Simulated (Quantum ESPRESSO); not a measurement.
# 1T-NiCl2, 1 layer: vacuum convergence, part 2 of 3

Wanted: the cheapest sound input for 1T-NiCl2, 1 layer, from a series that sets result against time.

Quantum ESPRESSO 7.5; plane-wave DFT, PBE, SG15 norm-conserving pseudopotentials.

So far. Step 2 (SCF with pw.x: 24 Å of vacuum): The run needed 15 iterations to bring the estimated error under 1e-07 Ry; the largest force on any atom, held or free, is 4.56 eV/Å, so this geometry is far from relaxed and its levels are not those of the real material. The cell keeps a moment of 2.0 μB. Step 3 (Electrostatic potential): Inside the slab this potential holds the local part of the pseudopotentials, which can be repulsive at the nuclei; only its value in the vacuum has a meaning of its own.

## Step 4: SCF with pw.x: 18 Å of vacuum

c2.in reads:

```
&control
  prefix = 'c2'
  outdir = './out'
  pseudo_dir = './pseudo'
  calculation = 'scf'
  tprnfor = .true.
/
&system
  ibrav = 0
  nat = 3
  ntyp = 2
  ecutwfc = 60
  ecutrho = 240
  occupations = 'smearing'
  smearing = 'fd'
  degauss = 0.004
  nspin = 2
  starting_magnetization(2) = 0.33
/
&electrons
  conv_thr = 1e-07
  mixing_beta = 0.4
  electron_maxstep = 120
  mixing_mode = 'local-TF'
/
ATOMIC_SPECIES
  Cl  35.4500  Cl_ONCV_PBE-1.2.upf
  Ni  58.6934  Ni_ONCV_PBE-1.2.upf
CELL_PARAMETERS angstrom
  3.50000000000000 0.00000000000000 0.00000000000000
  -1.75000000000000 3.03108891324554 0.00000000000000
  0.00000000000000 0.00000000000000 19.82886923170211
ATOMIC_POSITIONS crystal
  Cl  0.666666666667 0.333333333333 0.453883673085
  Ni  0.000000000000 0.000000000000 0.500000000000
  Cl  0.333333333333 0.666666666667 0.546116326915
K_POINTS automatic
  12 12 1 0 0 0
```

Run with:

```sh
OMP_NUM_THREADS=1 mpirun -n 4 pw.x -nk 4 -in c2.in > c2.out
```

Log:

```text
[banner, memory and clock lines left out]
Program PWSCF v.7.5 starts
[...]
Message from routine setup:
[...]
number of electrons       =        32.00
     number of Kohn-Sham states=           20
     kinetic-energy cutoff     =      60.0000  Ry
     charge density cutoff     =     240.0000  Ry
[...]
number of k points=    19  Fermi-Dirac smearing, width (Ry)=  0.0040
[...]
Dense  grid:    89213 G-vectors     FFT dimensions: (  36,  36, 192)
[...]
negative rho (up, down):  5.743E-05 3.851E-05
     Starting wfcs are random
[...]
negative rho (up, down):  2.250E-05 5.382E-07
[...]
estimated scf accuracy    <       0.49852433 Ry
     total magnetization       =     2.00 Bohr mag/cell
     absolute magnetization    =     2.09 Bohr mag/cell
[...]
negative rho (up, down):  3.144E-06 1.539E-06
[...]
estimated scf accuracy    <       0.22189031 Ry
     total magnetization       =     2.00 Bohr mag/cell
     absolute magnetization    =     2.06 Bohr mag/cell
[...]
negative rho (up, down):  4.211E-08 3.548E-08
[...]
estimated scf accuracy    <       0.01583139 Ry
     total magnetization       =     2.00 Bohr mag/cell
     absolute magnetization    =     2.05 Bohr mag/cell
[...]
estimated scf accuracy    <       0.00179707 Ry
     total magnetization       =     2.00 Bohr mag/cell
     absolute magnetization    =     2.04 Bohr mag/cell
[...]
estimated scf accuracy    <       0.00054070 Ry
     total magnetization       =     2.00 Bohr mag/cell
     absolute magnetization    =     2.04 Bohr mag/cell
[...]
estimated scf accuracy    <       0.00019375 Ry
     total magnetization       =     2.00 Bohr mag/cell
     absolute magnetization    =     2.04 Bohr mag/cell
[...]
estimated scf accuracy    <       0.00010213 Ry
     total magnetization       =     2.00 Bohr mag/cell
     absolute magnetization    =     2.04 Bohr mag/cell
[...]
negative rho (up, down):  1.676E-04 1.876E-04
[...]
estimated scf accuracy    <       0.00005129 Ry
     total magnetization       =     2.00 Bohr mag/cell
     absolute magnetization    =     2.04 Bohr mag/cell
[...]
negative rho (up, down):  1.362E-04 1.484E-04
[...]
estimated scf accuracy    <       0.00001252 Ry
     total magnetization       =     2.00 Bohr mag/cell
     absolute magnetization    =     2.04 Bohr mag/cell
[...]
negative rho (up, down):  5.659E-05 5.711E-05
[...]
estimated scf accuracy    <       0.00001024 Ry
     total magnetization       =     2.00 Bohr mag/cell
     absolute magnetization    =     2.04 Bohr mag/cell
[...]
negative rho (up, down):  4.381E-05 4.461E-05
[...]
estimated scf accuracy    <       0.00000046 Ry
     total magnetization       =     2.00 Bohr mag/cell
     absolute magnetization    =     2.04 Bohr mag/cell
[...]
negative rho (up, down):  2.367E-07 2.990E-07
[...]
estimated scf accuracy    <       0.00000012 Ry
     total magnetization       =     2.00 Bohr mag/cell
     absolute magnetization    =     2.04 Bohr mag/cell
[...]
the Fermi energy is    -1.9741 ev
!    total energy              =    -368.70506456 Ry
     estimated scf accuracy    <       0.00000004 Ry
     smearing contrib. (-TS)   =      -0.00003676 Ry
     internal energy E=F+TS    =    -368.70502781 Ry
[...]
one-electron contribution =   -1798.27072888 Ry
     hartree contribution      =     897.31956462 Ry
     xc contribution           =     -42.19697083 Ry
     ewald contribution        =     574.44310728 Ry
     total magnetization       =     2.00 Bohr mag/cell
     absolute magnetization    =     2.04 Bohr mag/cell
     convergence has been achieved in  13 iterations
[...]
Total force =     0.250962     Total SCF correction =     0.000077
[...]
```

Wall time 53 s (4 MPI ranks of Arm Neoverse V2, shared host); peak memory 0.74 GiB; 3.5 min of CPU time.

Numbers from this step:

```
free energy  : -5016.4880 eV
Fermi energy : -1.974 eV
site moments : 0.2514, 1.331, 0.2514 μB
```

The program's own clock; routines nest. Time by routine:

| routine | wall time (s) | calls |
| --- | --- | --- |
| PWSCF | 52.02 | 1 |
| electrons | 50.58 | 1 |
| c_bands | 37.76 | 13 |
| cegterg | 34.48 | 130 |
| h_psi | 28.91 | 886 |
| fftw | 27.23 | 19238 |
| vloc_psi | 26.26 | 886 |
| mix_rho | 5.77 | 13 |
| sum_band | 4.83 | 13 |
| ffts | 3.47 | 1382 |
| v_of_rho | 1.99 | 14 |
| calbec | 1.39 | 926 |
| add_vuspsi | 1.29 | 886 |
| h_psi:calbec | 1.28 | 886 |

## Step 5: Electrostatic potential

c2.pot.in reads:

```
&inputpp
  prefix = 'c2'
  outdir = './out'
  filplot = 'c2.pot.dat'
  plot_num = 11
/
```

Run with:

```sh
OMP_NUM_THREADS=1 mpirun -n 4 pp.x -in c2.pot.in > c2.pot.out
```

Wall time 0.74 s (4 MPI ranks); peak memory 0.11 GiB.

Counted from each run's own zero (the Fermi level), the vacuum level differs from the first run's by +0 meV.

## Step 6: Ground state: 14 Å of vacuum

c4.in is the input of step 4 with these lines changed:

```diff
@@ -1,3 +1,3 @@
 &control
-  prefix = 'c2'
+  prefix = 'c4'
   outdir = './out'
@@ -31,7 +31,7 @@
   -1.75000000000000 3.03108891324554 0.00000000000000
-  0.00000000000000 0.00000000000000 19.82886923170211
+  0.00000000000000 0.00000000000000 15.82886923170211
 ATOMIC_POSITIONS crystal
-  Cl  0.666666666667 0.333333333333 0.453883673085
+  Cl  0.666666666667 0.333333333333 0.442229946911
   Ni  0.000000000000 0.000000000000 0.500000000000
-  Cl  0.333333333333 0.666666666667 0.546116326915
+  Cl  0.333333333333 0.666666666667 0.557770053089
 K_POINTS automatic
```

Run with:

```sh
OMP_NUM_THREADS=1 mpirun -n 4 pw.x -nk 4 -in c4.in > c4.out
```

Log:

```text
[banner, memory and clock lines left out]
Program PWSCF v.7.5 starts
[...]
Message from routine setup:
[...]
number of electrons       =        32.00
     number of Kohn-Sham states=           20
     kinetic-energy cutoff     =      60.0000  Ry
     charge density cutoff     =     240.0000  Ry
[...]
number of k points=    19  Fermi-Dirac smearing, width (Ry)=  0.0040
[...]
Dense  grid:    71235 G-vectors     FFT dimensions: (  36,  36, 150)
[...]
negative rho (up, down):  5.271E-05 3.502E-05
     Starting wfcs are random
[...]
estimated scf accuracy    <       0.49543047 Ry
     total magnetization       =     2.00 Bohr mag/cell
     absolute magnetization    =     2.09 Bohr mag/cell
[...]
estimated scf accuracy    <       0.22354921 Ry
     total magnetization       =     2.00 Bohr mag/cell
     absolute magnetization    =     2.06 Bohr mag/cell
[...]
estimated scf accuracy    <       0.02138730 Ry
     total magnetization       =     2.00 Bohr mag/cell
     absolute magnetization    =     2.05 Bohr mag/cell
[...]
estimated scf accuracy    <       0.00228972 Ry
     total magnetization       =     2.00 Bohr mag/cell
     absolute magnetization    =     2.04 Bohr mag/cell
[...]
estimated scf accuracy    <       0.00072918 Ry
     total magnetization       =     2.00 Bohr mag/cell
     absolute magnetization    =     2.04 Bohr mag/cell
[...]
estimated scf accuracy    <       0.00023185 Ry
     total magnetization       =     2.00 Bohr mag/cell
     absolute magnetization    =     2.04 Bohr mag/cell
[...]
estimated scf accuracy    <       0.00013859 Ry
     total magnetization       =     2.00 Bohr mag/cell
     absolute magnetization    =     2.04 Bohr mag/cell
[...]
negative rho (up, down):  3.102E-08 1.093E-06
[...]
estimated scf accuracy    <       0.00004649 Ry
     total magnetization       =     2.00 Bohr mag/cell
     absolute magnetization    =     2.04 Bohr mag/cell
[...]
negative rho (up, down):  1.558E-06 4.119E-06
[...]
estimated scf accuracy    <       0.00000297 Ry
     total magnetization       =     2.00 Bohr mag/cell
     absolute magnetization    =     2.04 Bohr mag/cell
[...]
estimated scf accuracy    <       0.00000322 Ry
     total magnetization       =     2.00 Bohr mag/cell
     absolute magnetization    =     2.04 Bohr mag/cell
[...]
negative rho (up, down):  6.814E-09 9.060E-08
[...]
estimated scf accuracy    <       0.00000021 Ry
     total magnetization       =     2.00 Bohr mag/cell
     absolute magnetization    =     2.04 Bohr mag/cell
[...]
the Fermi energy is    -1.0996 ev
!    total energy              =    -368.70506953 Ry
     estimated scf accuracy    <       0.00000002 Ry
     smearing contrib. (-TS)   =      -0.00003683 Ry
     internal energy E=F+TS    =    -368.70503270 Ry
[...]
one-electron contribution =   -1378.39789500 Ry
     hartree contribution      =     688.40915911 Ry
     xc contribution           =     -42.19667743 Ry
     ewald contribution        =     363.48038063 Ry
     total magnetization       =     2.00 Bohr mag/cell
     absolute magnetization    =     2.04 Bohr mag/cell
     convergence has been achieved in  12 iterations
[...]
Total force =     0.250983     Total SCF correction =     0.000048
[...]
```

Wall time 40 s (4 MPI ranks); peak memory 0.55 GiB; 2.7 min of CPU time.

Read from the output:

- energy at zero smearing: -5016.4878 eV
- Fermi energy: -1.100 eV

The program's own clock; routines nest. Time by routine:

| routine | wall time (s) | calls |
| --- | --- | --- |
| PWSCF | 39.56 | 1 |
| electrons | 38.41 | 1 |
| c_bands | 29.16 | 12 |
| cegterg | 26.21 | 120 |
| h_psi | 21.95 | 798 |
| fftw | 20.55 | 18196 |
| vloc_psi | 19.92 | 798 |
| mix_rho | 3.94 | 12 |
| sum_band | 3.62 | 12 |
| ffts | 2.39 | 1123 |
| v_of_rho | 1.54 | 13 |
| calbec | 1.06 | 838 |
| h_psi:calbec | 0.98 | 798 |
| add_vuspsi | 0.97 | 798 |

## Step 7: Potential by pp.x

c4.pot.in reads:

```
&inputpp
  prefix = 'c4'
  outdir = './out'
  filplot = 'c4.pot.dat'
  plot_num = 11
/
```

Run with:

```sh
OMP_NUM_THREADS=1 mpirun -n 4 pp.x -in c4.pot.in > c4.pot.out
```

Run time: 0.7 s. Hardware: 4 MPI ranks; peak memory 0.12 GiB.

Counted from each run's own zero (the Fermi level), the vacuum level differs from the first run's by +0 meV.

## Step 8: SCF with pw.x: 12 Å of vacuum

c6.in is the input of step 6 with these lines changed:

```diff
@@ -1,3 +1,3 @@
 &control
-  prefix = 'c4'
+  prefix = 'c6'
   outdir = './out'
@@ -31,7 +31,7 @@
   -1.75000000000000 3.03108891324554 0.00000000000000
-  0.00000000000000 0.00000000000000 15.82886923170211
+  0.00000000000000 0.00000000000000 13.82886923170211
 ATOMIC_POSITIONS crystal
-  Cl  0.666666666667 0.333333333333 0.442229946911
+  Cl  0.666666666667 0.333333333333 0.433874953872
   Ni  0.000000000000 0.000000000000 0.500000000000
-  Cl  0.333333333333 0.666666666667 0.557770053089
+  Cl  0.333333333333 0.666666666667 0.566125046128
 K_POINTS automatic
```

Run with:

```sh
OMP_NUM_THREADS=1 mpirun -n 4 pw.x -nk 4 -in c6.in > c6.out
```

Log:

```text
[banner, memory and clock lines left out]
Program PWSCF v.7.5 starts
[...]
Message from routine setup:
[...]
number of electrons       =        32.00
     number of Kohn-Sham states=           20
     kinetic-energy cutoff     =      60.0000  Ry
     charge density cutoff     =     240.0000  Ry
[...]
number of k points=    19  Fermi-Dirac smearing, width (Ry)=  0.0040
[...]
Dense  grid:    62229 G-vectors     FFT dimensions: (  36,  36, 135)
[...]
negative rho (up, down):  4.499E-05 3.029E-05
     Starting wfcs are random
[...]
estimated scf accuracy    <       0.49688352 Ry
     total magnetization       =     2.00 Bohr mag/cell
     absolute magnetization    =     2.09 Bohr mag/cell
[...]
estimated scf accuracy    <       0.22225405 Ry
     total magnetization       =     2.00 Bohr mag/cell
     absolute magnetization    =     2.06 Bohr mag/cell
[...]
estimated scf accuracy    <       0.01969028 Ry
     total magnetization       =     2.00 Bohr mag/cell
     absolute magnetization    =     2.05 Bohr mag/cell
[...]
estimated scf accuracy    <       0.00214861 Ry
     total magnetization       =     2.00 Bohr mag/cell
     absolute magnetization    =     2.04 Bohr mag/cell
[...]
estimated scf accuracy    <       0.00068280 Ry
     total magnetization       =     2.00 Bohr mag/cell
     absolute magnetization    =     2.04 Bohr mag/cell
[...]
estimated scf accuracy    <       0.00019703 Ry
     total magnetization       =     2.00 Bohr mag/cell
     absolute magnetization    =     2.04 Bohr mag/cell
[...]
estimated scf accuracy    <       0.00009323 Ry
     total magnetization       =     2.00 Bohr mag/cell
     absolute magnetization    =     2.04 Bohr mag/cell
[...]
estimated scf accuracy    <       0.00002503 Ry
     total magnetization       =     2.00 Bohr mag/cell
     absolute magnetization    =     2.04 Bohr mag/cell
[...]
estimated scf accuracy    <       0.00000129 Ry
     total magnetization       =     2.00 Bohr mag/cell
     absolute magnetization    =     2.04 Bohr mag/cell
[...]
estimated scf accuracy    <       0.00000094 Ry
     total magnetization       =     2.00 Bohr mag/cell
     absolute magnetization    =     2.04 Bohr mag/cell
[...]
the Fermi energy is    -0.4746 ev
!    total energy              =    -368.70506316 Ry
     estimated scf accuracy    <       0.00000008 Ry
     smearing contrib. (-TS)   =      -0.00003690 Ry
     internal energy E=F+TS    =    -368.70502626 Ry
[...]
one-electron contribution =   -1170.20888119 Ry
     hartree contribution      =     585.05240475 Ry
     xc contribution           =     -42.19676089 Ry
     ewald contribution        =     258.64821107 Ry
     total magnetization       =     2.00 Bohr mag/cell
     absolute magnetization    =     2.04 Bohr mag/cell
     convergence has been achieved in  11 iterations
[...]
Total force =     0.251063     Total SCF correction =     0.000095
[...]
```

Wall time 33 s (4 MPI ranks); peak memory 0.55 GiB; 2.2 min of CPU time.

This step gave:

```
free energy             : -5016.4879 eV
energy at zero smearing : -5016.4877 eV
Fermi energy            : -0.4746 eV
site moments            : 0.2513, 1.331, 0.2513 μB
```

The program's own clock; routines nest. Time by routine:

| routine | wall time (s) | calls |
| --- | --- | --- |
| PWSCF | 32.09 | 1 |
| electrons | 31.02 | 1 |
| c_bands | 23.54 | 11 |
| cegterg | 21.75 | 110 |
| h_psi | 18.51 | 657 |
| fftw | 17.65 | 16654 |
| vloc_psi | 16.93 | 657 |
| mix_rho | 3.06 | 11 |
| sum_band | 2.98 | 11 |
| ffts | 1.97 | 944 |
| v_of_rho | 1.36 | 12 |
| init_run | 0.88 | 1 |
| calbec | 0.84 | 697 |
| h_psi:calbec | 0.77 | 657 |

## Step 9: Potential by pp.x

c6.pot.in reads:

```
&inputpp
  prefix = 'c6'
  outdir = './out'
  filplot = 'c6.pot.dat'
  plot_num = 11
/
```

Run with:

```sh
OMP_NUM_THREADS=1 mpirun -n 4 pp.x -in c6.pot.in > c6.pot.out
```

The job ended after 0.7 s (4 MPI ranks; peak memory 0.12 GiB).

Numbers from this step:

| Item | Value |
| --- | --- |
| potential in the middle of the vacuum, over the Fermi level | 5.434 eV |

Counted from each run's own zero (the Fermi level), the vacuum level differs from the first run's by +2 meV.

## Step 10: Ground state: 10 Å of vacuum

c8.in is the input of step 8 with these lines changed:

```diff
@@ -1,3 +1,3 @@
 &control
-  prefix = 'c6'
+  prefix = 'c8'
   outdir = './out'
@@ -31,7 +31,7 @@
   -1.75000000000000 3.03108891324554 0.00000000000000
-  0.00000000000000 0.00000000000000 13.82886923170211
+  0.00000000000000 0.00000000000000 11.82886923170211
 ATOMIC_POSITIONS crystal
-  Cl  0.666666666667 0.333333333333 0.433874953872
+  Cl  0.666666666667 0.333333333333 0.422694671998
   Ni  0.000000000000 0.000000000000 0.500000000000
-  Cl  0.333333333333 0.666666666667 0.566125046128
+  Cl  0.333333333333 0.666666666667 0.577305328002
 K_POINTS automatic
```

Run with:

```sh
OMP_NUM_THREADS=1 mpirun -n 4 pw.x -nk 4 -in c8.in > c8.out
```

Log:

```text
[banner, memory and clock lines left out]
Program PWSCF v.7.5 starts
[...]
Message from routine setup:
[...]
number of electrons       =        32.00
     number of Kohn-Sham states=           20
     kinetic-energy cutoff     =      60.0000  Ry
     charge density cutoff     =     240.0000  Ry
[...]
number of k points=    19  Fermi-Dirac smearing, width (Ry)=  0.0040
[...]
Dense  grid:    53115 G-vectors     FFT dimensions: (  36,  36, 120)
[...]
negative rho (up, down):  3.655E-05 2.532E-05
     Starting wfcs are random
[...]
estimated scf accuracy    <       0.49542667 Ry
     total magnetization       =     2.00 Bohr mag/cell
     absolute magnetization    =     2.09 Bohr mag/cell
[...]
estimated scf accuracy    <       0.22529937 Ry
     total magnetization       =     2.00 Bohr mag/cell
     absolute magnetization    =     2.06 Bohr mag/cell
[...]
estimated scf accuracy    <       0.02329439 Ry
     total magnetization       =     2.00 Bohr mag/cell
     absolute magnetization    =     2.05 Bohr mag/cell
[...]
estimated scf accuracy    <       0.00225437 Ry
     total magnetization       =     2.00 Bohr mag/cell
     absolute magnetization    =     2.04 Bohr mag/cell
[...]
estimated scf accuracy    <       0.00071740 Ry
     total magnetization       =     2.00 Bohr mag/cell
     absolute magnetization    =     2.04 Bohr mag/cell
[...]
estimated scf accuracy    <       0.00016583 Ry
     total magnetization       =     2.00 Bohr mag/cell
     absolute magnetization    =     2.04 Bohr mag/cell
[...]
estimated scf accuracy    <       0.00009247 Ry
     total magnetization       =     2.00 Bohr mag/cell
     absolute magnetization    =     2.04 Bohr mag/cell
[...]
estimated scf accuracy    <       0.00001608 Ry
     total magnetization       =     2.00 Bohr mag/cell
     absolute magnetization    =     2.04 Bohr mag/cell
[...]
estimated scf accuracy    <       0.00000084 Ry
     total magnetization       =     2.00 Bohr mag/cell
     absolute magnetization    =     2.04 Bohr mag/cell
[...]
estimated scf accuracy    <       0.00000028 Ry
     total magnetization       =     2.00 Bohr mag/cell
     absolute magnetization    =     2.04 Bohr mag/cell
[...]
the Fermi energy is     0.3651 ev
!    total energy              =    -368.70506992 Ry
     estimated scf accuracy    <       0.00000006 Ry
     smearing contrib. (-TS)   =      -0.00003684 Ry
     internal energy E=F+TS    =    -368.70503308 Ry
[...]
one-electron contribution =    -963.96472043 Ry
     hartree contribution      =     482.91473665 Ry
     xc contribution           =     -42.19659139 Ry
     ewald contribution        =     154.54154210 Ry
     total magnetization       =     2.00 Bohr mag/cell
     absolute magnetization    =     2.04 Bohr mag/cell
     convergence has been achieved in  11 iterations
[...]
Total force =     0.251016     Total SCF correction =     0.000319
[...]
```

The job ended after 28 s (4 MPI ranks; peak memory 0.46 GiB).

Numbers from this step:

```
free energy             : -5016.4880 eV
energy at zero smearing : -5016.4878 eV
Fermi energy            : 0.3651 eV
```

The program's own clock; routines nest. Time by routine:

| routine | wall time (s) | calls |
| --- | --- | --- |
| PWSCF | 26.97 | 1 |
| electrons | 26.04 | 1 |
| c_bands | 19.91 | 11 |
| cegterg | 18.25 | 110 |
| h_psi | 15.54 | 568 |
| fftw | 14.73 | 16560 |
| vloc_psi | 14.22 | 568 |
| sum_band | 2.51 | 11 |
| mix_rho | 2.36 | 11 |
| ffts | 1.44 | 904 |
| v_of_rho | 1.16 | 12 |
| init_run | 0.78 | 1 |
| calbec | 0.71 | 608 |
| h_psi:calbec | 0.65 | 568 |

## Step 11: Electrostatic potential

c8.pot.in reads:

```
&inputpp
  prefix = 'c8'
  outdir = './out'
  filplot = 'c8.pot.dat'
  plot_num = 11
/
```

Run with:

```sh
OMP_NUM_THREADS=1 mpirun -n 4 pp.x -in c8.pot.in > c8.pot.out
```

Wall time 0.68 s (4 MPI ranks); peak memory 0.12 GiB.

Numbers from this step:

* potential in the middle of the vacuum, over the Fermi level: 5.433 eV

Counted from each run's own zero (the Fermi level), the vacuum level differs from the first run's by +1 meV.

(Part 2 of 3 ends here.)

[Logs are printed without paths, hosts, clocks, repeated set-up lines and the standing remarks that a program may print on its own settings, such as how far it seeks lower states.]

[Hosts, paths, dates, database ids (printed as entryN), source tags and the programs' standing remarks are cut or masked in the printed files.]

[Maps of the electrostatic potential energy from the unnamed code leave out the sawtooth potential of an applied field or a dipole correction, so their vacuum need not be flat; planar profiles and work functions include it.]
